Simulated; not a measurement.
# PtSe2 monolayer (1T): phonon inputs changed

Wanted: the effect of changed and faulty phonon settings on PtSe2 monolayer (1T).

Method: DFT PBEsol, scalar-relativistic, plane waves, PAW; PAW set soft_1.

### Step 1. The structure

The cell holds 3 atoms: 1 Pt and 2 Se. Cell: a = 3.700 Å, b = 3.700 Å, c = 29.927 Å, α = 90.0°, β = 90.0°, γ = 120.0°. It derives from PtSe2. Vacuum lies along c.

### Step 2. Zone-centre response

The cell comes from relaxations at this level that are not shown. The zone centre comes first: it holds the modes that light can see, as far as symmetry allows. The response to a homogeneous field gives the Born charges and the dielectric tensor, and its change with displacement the Raman tensors.

input.yaml reads:

```yaml
crystal:
  lattice:
    - [3.7002575371, 0.0, 0.0]
    - [-1.8501287686, 3.2045170277, 0.0]
    - [0.0, 0.0, 29.9272]
  atoms:
    - { symbol: Pt, position: [0.0, 0.0, 0.3341441899] }
    - { symbol: Se, position: [0.3333333333, 0.6666666667, 0.3774293408] }
    - { symbol: Se, position: [0.6666666667, 0.3333333333, 0.290859039] }
  periodic: [true, true, false]
kpoints:
  mp_grid: { grid: [12, 12, 1] }
hamiltonian:
  xc: pbesol
  pseudopotentials: { kind: paw, paw: { folder: soft_1 }, xc_functional: pbe }
scf:
  occupations: { method: fixed }
output:
  eigenvalues: true
phonons:
  method: dfpt
  dielectric: true
  raman: true
```

Launch:

```console
$ dft run input.yaml --threads 4 --pin off --max-ram 16384MiB --backend cpu --events-out ev --progress --plain --runs-dir out
```

Numbers of over 12 decimals in the logs are rounded to 6 here.

What it wrote:

```text
Warning: phonons.dielectric: true without phonons.rigid_motions: the static dielectric tensor ε⁰ will be withheld (ε∞, Z* and the rows of modes are given); for a crystal or a slab, whose only rigid motions are the translations, set phonons.rigid_motions: translations
Warning: crystal.symmetry: narrowed to the stabiliser of the run's FFT grids — unitary ops 12 → 6. A phonons.method: dfpt run fills in the rows of the dynamical matrix that it does not solve by its symmetry operations, which is exact only for operations that map its FFT grids onto themselves: filled in by any other, the frequencies could depend on the order in which like atoms are typed, or, by more than the grids' own error, on where the crystal sits among the grids' points. Excluded: 6 operations. The run can therefore solve more perturbations, solve them on more k-points, or both, and cost more. [rest of the remark cut]
Engine: dft, aarch64-unknown-linux-gnu
Pseudopotentials: kind: paw
Pseudopotential: Pt, paw, valence charge 18, recommended cutoff 420 eV (normal), soft_1/Pt.paw
Pseudopotential: Se, paw, valence charge 16, recommended cutoff 420 eV (normal), soft_1/Se.paw
Functional definition: PBEsol
  exchange = pbesol_x
  correlation = pbesol_c
Crystal: 3 atoms, lattice volume = 354.863 Å³
Basis set: ecut = 420 eV, 6965 PW (Γ), exchange–correlation on 50×50×432 points (8 copies of the dense FFT grid, shifted against one another)
Bands: 30, of which v1, the nominal top of the filled ones, is band 25 counted from 1 (24 counted from 0)
Symmetry: 12 space group operations
k-points: 43 of 144 (irreducible under 2 space group operations, time reversal used)
Non-local potential: Pt, projectors of the file, l = 0: 3, l = 1: 2, l = 2: 2, l = 3: 1
Non-local potential: Se, projectors of the file, l = 0: 2, l = 1: 2, l = 2: 3, l = 3: 1
PAW form: soft (Blöchl's): semilocal exchange-correlation on the pseudo side does not see the compensation charge
PAW frozen core: Pt, regenerated for the run's functional, and the local potential with it (the file was generated under x = pbe(κ = 0.804, μ = 0.219515), c = pbe(β = 0.066725))
PAW frozen core: Se, regenerated for the run's functional, and the local potential with it (the file was generated under x = pbe(κ = 0.804, μ = 0.219515), c = pbe(β = 0.066725))
PAW one-centre angular grid: Pt, 590 points (default); XC on 64 Gauss nodes
PAW one-centre angular grid: Se, 590 points (default); XC on 64 Gauss nodes
Initial density: superposition of atomic densities (neutral atoms: chi_scale 0, normalization atom)
Initial wavefunctions: pseudopotential atomic-orbital guess
Functional: x = pbesol(κ = 0.804, μ = 0.123457), c = pbesol(β = 0.046)
SCF iter   1: F=—  HF=-23235.817033 eV  |F-HF|=—  |Δ(HF+E_count)|=         —  Δρ=3.42e-2  dr2=4.47e0  ethr=3.10e-3  ⟨swp⟩=6.5  Hψ=5449  notcnv=0  defer=127
preconditioner: auto → Resta (q_TF=auto, 1.968 Å⁻¹)  ε∞=1.9  [insulator: Δε(μ)=1.638 eV  Ē_g=9.498 eV  n_scr=24 (ndim 8)  ℏωp=9.2 eV  f_vac=0.788  ε∞_Penn≈1.9  vacuum switching on, ρ_ref=6.5e-3 e/Å³]
SCF iter   2: F=—  HF=-23235.550658 eV  |F-HF|=—  |Δ(HF+E_count)|=   2.66e-1  Δρ=2.10e-2  dr2=3.17e0  ethr=3.10e-3  ⟨swp⟩=4.4  Hψ=3576  notcnv=0  defer=129
SCF iter   3: F=—  HF=-23234.948354 eV  |F-HF|=—  |Δ(HF+E_count)|=   6.02e-1  Δρ=8.09e-3  dr2=9.31e-2  ethr=3.10e-3  ⟨swp⟩=3.0  Hψ=2620  notcnv=0  defer=129
SCF iter   4: F=—  HF=-23234.923014 eV  |F-HF|=—  |Δ(HF+E_count)|=   2.53e-2  Δρ=6.81e-4  dr2=7.01e-4  ethr=1.86e-4  ⟨swp⟩=3.1  Hψ=2522  notcnv=0  defer=129
SCF iter   5: F=—  HF=-23234.922967 eV  |F-HF|=—  |Δ(HF+E_count)|=   4.74e-5  Δρ=2.15e-4  dr2=1.30e-4  ethr=1.40e-6  ⟨swp⟩=3.9  Hψ=3084  notcnv=0  defer=129
SCF iter   6: F=—  HF=-23234.923021 eV  |F-HF|=—  |Δ(HF+E_count)|=   5.45e-5  Δρ=7.38e-5  dr2=1.97e-5  ethr=2.60e-7  ⟨swp⟩=3.4  Hψ=2690  notcnv=0  defer=129
SCF iter   7: F=—  HF=-23234.923023 eV  |F-HF|=—  |Δ(HF+E_count)|=   2.10e-6  Δρ=1.60e-5  dr2=1.06e-6  ethr=3.95e-8  ⟨swp⟩=3.9  Hψ=3031  notcnv=0  defer=129
SCF iter   8: F=—  HF=-23234.923124 eV  |F-HF|=—  |Δ(HF+E_count)|=   1.01e-4  Δρ=4.74e-6  dr2=5.44e-8  ethr=2.12e-9  ⟨swp⟩=3.2  Hψ=2908  notcnv=0  defer=129
SCF iter   9: F=—  HF=-23234.923124 eV  |F-HF|=—  |Δ(HF+E_count)|=   1.09e-7  Δρ=2.08e-6  dr2=1.96e-8  ethr=1.09e-10  ⟨swp⟩=4.0  Hψ=3017  notcnv=0  defer=129
SCF iter  10: F=—  HF=-23234.923124 eV  |F-HF|=—  |Δ(HF+E_count)|=   1.50e-9  Δρ=1.81e-7  dr2=1.05e-10  ethr=3.92e-11  ⟨swp⟩=2.7  Hψ=2190  notcnv=0  defer=129
SCF iter  11: F=-23234.923124 eV  HF=-23234.923124 eV  |F-HF|=5.82e-11  |Δ(HF+E_count)|=  3.57e-10  Δρ=4.96e-8  dr2=1.14e-11  ethr=1.00e-12  ⟨swp⟩=27.6  Hψ=12985  notcnv=0
SCF 1 converged in 11 iterations: F = -23234.923124 eV  dr2 = 1.14e-11
  greatest PAW one-centre occupation: 1.000 electrons in one spin orbital (limit 2), on the Pt atom at site 0 (counted from 0), in its partial waves of l = 0
DFPT response loops at Γ: preconditioner auto → none (the input reference at scf.mixing.eps_inf says where Resta's filter doesn't serve); β = 0.50; Broyden in place of MSR1
── the response to a field inside a basis, on 16×16×2 k-points: an SCF that follows is theirs, and a resumed run solves both again ──
Bands: 26, of which v1, the nominal top of the filled ones, is band 25 counted from 1 (24 counted from 0)
k-points: 136 of 512 (irreducible under 2 space group operations, time reversal used)
Initial density: handed on by an earlier stage of this run
Initial wavefunctions: pseudopotential atomic-orbital guess (no wavefunctions were taken with the density)
Eigensolver: Dense (136 Hₖ)
SCF iter   1: F=—  HF=-23234.909500 eV  |F-HF|=—  |Δ(HF+E_count)|=         —  Δρ=9.91e-5  dr2=7.65e-6  ethr=1.00e-1
preconditioner: auto → Resta (q_TF=auto, 1.968 Å⁻¹)  ε∞=2.9  [insulator: Δε(μ)=1.398 eV  Ē_g=6.681 eV  n_scr=24 (ndim 8)  ℏωp=9.2 eV  f_vac=0.792  ε∞_Penn≈2.9  vacuum switching on, ρ_ref=3.2e-3 e/Å³]
SCF iter   2: F=—  HF=-23234.909504 eV  |F-HF|=—  |Δ(HF+E_count)|=   3.26e-6  Δρ=5.12e-5  dr2=2.13e-6  ethr=1.53e-8
SCF iter   3: F=—  HF=-23234.909505 eV  |F-HF|=—  |Δ(HF+E_count)|=   1.74e-6  Δρ=1.38e-5  dr2=1.20e-6  ethr=4.27e-9
SCF iter   4: F=—  HF=-23234.909505 eV  |F-HF|=—  |Δ(HF+E_count)|=   1.98e-7  Δρ=3.12e-6  dr2=3.31e-8  ethr=2.41e-9
SCF iter   5: F=—  HF=-23234.909505 eV  |F-HF|=—  |Δ(HF+E_count)|=   2.23e-8  Δρ=8.85e-7  dr2=2.39e-9  ethr=6.63e-11
SCF iter   6: F=-23234.909505 eV  HF=-23234.909505 eV  |F-HF|=7.06e-10  |Δ(HF+E_count)|=   1.22e-8  Δρ=1.46e-7  dr2=7.78e-11  ethr=4.79e-12
SCF 1 converged in 6 iterations: F = -23234.909505 eV  dr2 = 7.78e-11
DFPT response loops at Γ: mixed as the last ones told, above
DFPT response loops at Γ: mixed as the last ones told, above
SCF converged after 11 iterations
Free energy (F): -23234.923124 eV
Harris-Foulkes:  -23234.923124 eV  (|F-HF|=5.82e-11)
Internal energy: -23234.923124 eV  (E = F + TS)
E sigma→0 (E₀):  -23234.923124 eV
Fermi energy:    -5.730635 eV
--- Per-component energies (eV) ---
  E_band       = -1852.847748
  E_kinetic    = 817.372437
  E_local      = -124802.639540  (includes V_loc(G=0)·N_el)
  E_nonlocal   = -497.847394
  E_hartree    = 61890.627761
  E_xc         = -399.672579
  E_vxc        = -450.894433  (∫ρ·V_xc dr)
  E_paw        = -13519.152905  (= ΣΔE_a)
  E_vpaw       = -700.094775  (= ΣTr[D̂ρ^β])
  E_aug_tail   = 0.000399  (compensation charges beyond the density's cutoff)
  E_ewald      = 53274.084763
  E_core_change = 2.303935  (= ΣΔE_core)
  E_smearing   = -0.000000  (= −TS)
  E_closure    = -0.000000  (closes the sum)
  Σ components = -23234.923124   (vs F -23234.923124, Δ=0.00e0)
--- Band table (eV; the first three rows and the last of 43) ---
  k-point 0: bands = [... 21 lower, -6.9642, -6.3560, -5.7343, -5.7343, -2.6484, -2.6484, -1.0970 (-1.0970°), -0.4974, ... 1 higher]
  k-point 1: bands = [... 21 lower, -7.2285, -6.2168, -5.7766, -5.7306, -3.1812, -2.7713, -0.8288 (-0.8290°), -0.2980, ... 1 higher]
  k-point 2: bands = [... 21 lower, -7.7126, -5.9528, -5.8912, -5.8065, -4.0502, -2.9905, -0.2718 (-0.2725°), 0.0169, ... 1 higher]
  k-point 42: bands = [... 21 lower, -8.0246, -7.6902, -7.1669, -6.1588, -4.1780, -3.4356, 0.4374, 1.2255, ... 1 higher]
  ° read free of the cell's end (the report's vacuum.weakly_bound_levels)
--- Phonons (Γ-DFPT): 6 representative perturbations + reference, on 43 of 144 k-points (Σ response iterations 30) ---
  ASR residual: 1.797e-4 → 0.000e0 eV/Å²; symmetrization residual: 1.564e-4 eV/Å²
  The last average, over the group as it would stand without the narrowing to the FFT grids, took up to 8.867e-6 eV/Å² of the zone centre's force constants
  ASR residual per site (eV/Å²): 1.80e-4 5.42e-5 5.32e-5
  Γ frequencies (cm⁻¹): 0.00 0.00 0.00 178.41 178.41 204.67 225.12 225.12 230.36
  ε∞ (high-frequency dielectric tensor):
        4.274851    -0.000000    -0.000000
        0.000000     4.274851    -0.000000
       -0.000000    -0.000000     1.162693
  α∞ (the layer's polarisability for a field applied outside it; Å, Gaussian; ε∞ is over the cell's 29.927 Å):
        7.799158    -0.000000    -0.000000
        0.000000     7.799158    -0.000000
       -0.000000    -0.000000     0.387458
  ε⁰ (static dielectric tensor): not given — the deck does not say what the cell's rigid motions are, and on a molecule in a box or a wire the rigid rotations would enter the sum over the modes at Γ. For a crystal or a slab, whose only rigid motions are the translations, set phonons.rigid_motions: translations.
  Born effective charges Z* (e; rows j = field, columns β = displacement):
    site 0:
         2.13852    0.00000    0.00000
         0.00000    2.13852    0.00000
        -0.00000   -0.00000   -0.02063
    site 1:
        -1.06926   -0.00000   -0.00000
        -0.00000   -1.06926   -0.00000
         0.00000    0.00000    0.01031
    site 2:
        -1.06926   -0.00000   -0.00000
        -0.00000   -1.06926   -0.00000
         0.00000    0.00000    0.01031
  Z* charge neutrality: 2.686e-3 e pre-enforcement
  solved inside a basis spanned on kpoints, on 16×16×2 k-points: ε∞ is read to err by 1.5e-2, Z* by 2.1e-2 e (field_mesh: kpoints solves on kpoints); Z* is corrected for what the basis lacks
  Raman tensors (in the event stream and the table raman_tensors.tsv): an entry may err by 4.3e0 Å², one of the second-order susceptibility by 6.4e-20 pm/V (basis, points and sum rule); their sum over the sites missed zero by 7.105e-15 Å² ahead of its enforcement
  optical modes at Γ without the LO–TO term, one row a degenerate level:
      ω (cm⁻¹)  modes    IR ((D/Å)²/amu)  static Raman (Å⁴/amu)  depolarisation
        178.41      2             0.0000              1709.2216           0.750
        204.67      1             0.0000                 8.5619           0.053
        225.12      2             2.4177                 0.0000               —
        230.36      1             0.0001                 0.0000               —
```

The job ended after 22 min (4 threads of Arm Neoverse V1, shared host; peak memory 3.9 GiB).

Reading the cycles: dr2 is the Hartree energy of the density residual (eV), the measure of convergence; HF is the Harris–Foulkes estimate of the energy, which meets the free energy F at convergence.

This step gave:

| Property | Result |
| --- | --- |
| gap on the k-mesh | 1.417 eV |
| sum-rule residual before enforcement | 1.80e-4 eV/Å² |
| miss of the charge sum rule | 0.002686 e |
| estimated error of the dielectric tensor | 0.01470 |
| estimated error of the Born charges | 0.02056 e |
| point group | -3m |
| area per atom | 3.953 Å² |
| highest optical mode at the zone centre (no LO-TO term) | 230.4 cm⁻¹ |
| lowest optical zone-centre mode | 178.4 cm⁻¹ |
| largest Born charge (third of the trace) | 1.419 e |

Without the LO-TO term. Patterns of degenerate modes are one choice out of their space. Modes at Γ, with each element's share of the kinetic energy:

```csv
mode,frequency (cm⁻¹),symmetry,Pt %,Se %
1,0.0,acoustic,55,45
2,0.0,acoustic,55,45
3,0.0,acoustic,55,45
4,178.4,Eg,0,100
5,178.4,Eg,0,100
6,204.7,A1g,0,100
7,225.1,Eu,45,55
8,225.1,Eu,45,55
9,230.4,A2u,45,55
```

Displacements in mode 4 (178.4 cm⁻¹), the largest set to 1:
```
Pt1  0.00  0.00  0.00
Se2 -0.75  1.00  0.00
Se3  0.75 -1.00  0.00
```

Displacements in mode 9 (230.4 cm⁻¹), the largest set to 1:
```
Pt1  0.00  0.00  0.81
Se2  0.00  0.00 -1.00
Se3  0.00  0.00 -1.00
```

Before it was imposed, the acoustic sum rule was missed by 1.8e-4 eV/Å² and the charge sum rule by 0.0027 e. Small misses are needed for a sound result but don't prove that mesh and cutoff are converged. The lowest optical mode is real, 178 cm⁻¹.

### Step 3. Phonons on a q mesh

Stability and thermal properties need the whole zone. Linear response on a 6×6×1 q mesh gives force constants as far as a supercell of that size would, and the tensors from the zone-centre run are typed in so that the long-range dipole term is interpolated apart.

input.yaml, the sections that differ from step 2:

```yaml
phonons:
  method: dfpt
  qmesh: [6, 6, 1]
  temperatures: { t_max: 1000, t_step: 50 }
  qpath:
    path:
      - [0.0, 0.0, 0.0]
      - [0.5, 0.0, 0.0]
      - [0.33333333, 0.33333333, 0.0]
      - [0.0, 0.0, 0.0]
    npoints: 10
  isolated: true
  non_analytic_term:
    high_frequency_dielectric_tensor: [[4.2749, 0.0, 0.0], [0.0, 4.2749, 0.0], [0.0, 0.0, 1.1627]]
    born_effective_charges:
      - { species: Pt, tensor: [[2.1385, 0.0, 0.0], [0.0, 2.1385, 0.0], [0.0, 0.0, -0.0206]] }
      - { species: Se, tensor: [[-1.0693, 0.0, 0.0], [0.0, -1.0693, 0.0], [0.0, 0.0, 0.0103]] }
      - { species: Se, tensor: [[-1.0693, 0.0, 0.0], [0.0, -1.0693, 0.0], [0.0, 0.0, 0.0103]] }
    source: "zone-centre run at this cell"
# crystal, kpoints, hamiltonian, scf, output: as in step 2
```

What it wrote:

```text
Warning: phonons: the dynamical matrix that this run interpolates holds no multipole term above the dipole-dipole one, and a site of this crystal is no centre of inversion, so its interpolated transverse optical and acoustic branches and sound speeds can stay off near Gamma, and the density of states and the thermodynamics with them. What a run solves at a wave vector of phonons.qpoints, Gamma apart, where the deck admits one, is free of this, and under fd what a larger phonons.supercell samples
[...]
Crystal: 3 atoms, lattice volume = 354.863 Å³
Basis set: ecut = 420 eV, 6965 PW (Γ), exchange–correlation on 50×50×432 points (8 copies of the dense FFT grid, shifted against one another)
Bands: 30, of which v1, the nominal top of the filled ones, is band 25 counted from 1 (24 counted from 0)
Symmetry: 12 space group operations
k-points: 19 of 144 (irreducible under 6 space group operations, time reversal used)
[...]
SCF iter   1: F=—  HF=-23235.817376 eV  |F-HF|=—  |Δ(HF+E_count)|=         —  Δρ=3.41e-2  dr2=4.45e0  ethr=3.10e-3  ⟨swp⟩=6.5  Hψ=2379  notcnv=0  defer=55
[...]
SCF iter  12: F=-23234.923124 eV  HF=-23234.923124 eV  |F-HF|=6.55e-11  |Δ(HF+E_count)|=  3.64e-12  Δρ=7.35e-9  dr2=1.85e-13  ethr=1.00e-12  ⟨swp⟩=7.2  Hψ=2679  notcnv=0
SCF 1 converged in 12 iterations: F = -23234.923124 eV  dr2 = 1.85e-13
[...]
NSCF: frozen V_eff on 19 k-points
[...]
DFPT response loops at q = (0, 0, 0) (fractional): preconditioner auto → none (the input reference at scf.mixing.eps_inf says where Resta's filter doesn't serve); β = 0.50; Broyden in place of MSR1
[...]
SCF converged after 12 iterations
Free energy (F): -23234.923124 eV
[...]
Internal energy: -23234.923124 eV  (E = F + TS)
E sigma→0 (E₀):  -23234.923124 eV
Fermi energy:    -5.730634 eV
[...]
--- Band table (eV; the first three rows and the last of 19) ---
  k-point 0: bands = [... 21 lower, -6.9642, -6.3560, -5.7343, -5.7343, -2.6484, -2.6484, -1.0970 (-1.0970°), -0.4974, ... 1 higher]
  k-point 1: bands = [... 21 lower, -7.2285, -6.2168, -5.7766, -5.7306, -3.1812, -2.7713, -0.8288 (-0.8290°), -0.2980, ... 1 higher]
  k-point 2: bands = [... 21 lower, -7.7126, -5.9528, -5.8912, -5.8065, -4.0502, -2.9905, -0.2718 (-0.2725°), 0.0169, ... 1 higher]
  k-point 18: bands = [... 21 lower, -8.3357, -8.0480, -6.7135, -6.7135, -3.8934, -3.8934, 0.4742, 2.5016, ... 1 higher]
  ° read free of the cell's end (the report's vacuum.weakly_bound_levels)
--- Phonons (Γ-DFPT): 6 representative perturbations + reference (Σ response iterations 26) ---
  ASR residual: 3.640e-5 → 0.000e0 eV/Å²; symmetrization residual: 1.569e-5 eV/Å²
[...]
ASR residual per site (eV/Å²): 1.36e-5 3.64e-5 2.56e-5
  Γ frequencies (cm⁻¹): 0.00 0.00 0.00 178.41 178.41 204.67 225.12 225.12 230.36
--- Phonons (arbitrary-q DFPT): 7 irreducible q on the 6×6×1 mesh ---
  q = [0.0000, 0.0000, 0.0000] (star 1, of the zone-centre solve; hermiticity 1.84e-6, symmetrization 1.50e-10, taken by the last average 3.58e-7): -0.00 0.00 0.00 178.41 178.41 204.67 225.12 225.12 230.36
  q = [0.0000, 0.1667, 0.0000] (star 6, 9 solved perturbations on 78 of 144 k-point pairs; hermiticity 1.83e-6, symmetrization 3.40e-10, taken by the last average 4.58e-7): 18.39 40.90 65.95 181.92 189.86 205.55 219.94 220.73 227.83
[...]
q = [0.1667, 0.1667, 0.0000] (star 6, 6 solved perturbations in 666 linear systems a pass and spin channel, the states on 144 of 144 k-point pairs; hermiticity 1.96e-6, symmetrization 1.57e-10, taken by the last average 8.48e-7): 41.88 76.13 106.78 188.36 191.43 205.57 212.99 219.67 221.95
[...]
sum rule: each row above includes the acoustic sum rule's correction from the zone centre's row sums; it moved no ω² by more than (0.35 cm⁻¹)²
  mesh force constants: q→R imaginary residual 1.87e-18; ASR residual 3.640e-5 → 0.000e0 eV/Å²; symmetrization residual 1.066e-14 eV/Å²
  interpolated dispersion: 31 rows × 9 modes
  density of states and harmonic sums: on the 24×24×1 q-mesh, interpolated from the force constants of a 6×6×1 supercell (with the dipole–dipole term of supplied tensors)
  largest difference from the sums on the solved wave vectors: F 2.61e-2 eV, S 3.20e-5 and C_V 5.83e-6 eV/K
  zero-point energy: 0.092073 eV/cell   skipped modes (ω ≤ 0): 4, of them read as no rigid motion or as one in doubt: 1 (1.042e-2 modes/cell left out, lowest -1.19 cm⁻¹)   left out of the sums: 1.74e-3 of the cell's modes: C_V's classical limit lies that fraction below 3 k_B per atom; for a crystal, a wire or a layer, F and S can be off by more, and a phonons.interpolated_qmesh denser along its periods is the remedy for the sampling
```

Wall time 25 min (4 threads); peak memory 3.3 GiB.

This step gave:

* sum-rule residual before enforcement: 3.64e-5 eV/Å²
* lowest frequency on the path: -0.8259 cm⁻¹
* highest frequency on the path or at a solved wavevector: 230.4 cm⁻¹
* mean frequency: 165.2 cm⁻¹
* lowest mode on the q mesh (acoustic modes at Γ apart): 18.39 cm⁻¹
* zero-point energy per atom: 30.69 meV
* heat capacity at 300 K: 23.48 J/(mol atoms K)
* vibrational entropy at 300 K: 34.51 J/(mol atoms K)

Frequencies (cm⁻¹) solved at each irreducible wavevector; negative means imaginary. Frequencies by wavevector, by row:

```csv
q in reciprocal lattice units,star,mode 1,mode 2,mode 3,mode 4,mode 5,mode 6,mode 7,mode 8,mode 9
0 0 0,1,0,0,0,178.4,178.4,204.7,225.1,225.1,230.4
0 0.1667 0,6,18.4,40.9,66,181.9,189.9,205.6,219.9,220.7,227.8
0 0.3333 0,6,55.5,80,124,178.9,190.5,208.2,217.1,218,221.6
0 -0.5 0,3,77.8,99.3,161.5,168.8,169.8,207,210.1,220.1,226.9
0.1667 0.1667 0,6,41.9,76.1,106.8,188.4,191.4,205.6,213,219.7,221.9
0.1667 0.3333 0,12,70.1,110,145.2,176.6,181.2,205.4,212.2,217.2,221.7
0.3333 0.3333 0,2,76.8,139.9,139.9,178.2,178.2,210.6,210.6,212.8,214.7
```

Symmetry leaves 7 wavevectors to solve. The lowest mode among them, the acoustic zeros apart, lies at q = (0, 0.167, 0) and is real, 18.4 cm⁻¹.

[end of part 1 of 2]

[Logs are printed without paths, hosts, clocks, repeated set-up lines and the standing remarks that a program may print on its own settings, such as how far it seeks lower states.]

[Hosts, paths, dates, database ids (printed as entryN), source tags and the programs' standing remarks are cut or masked in the printed files.]
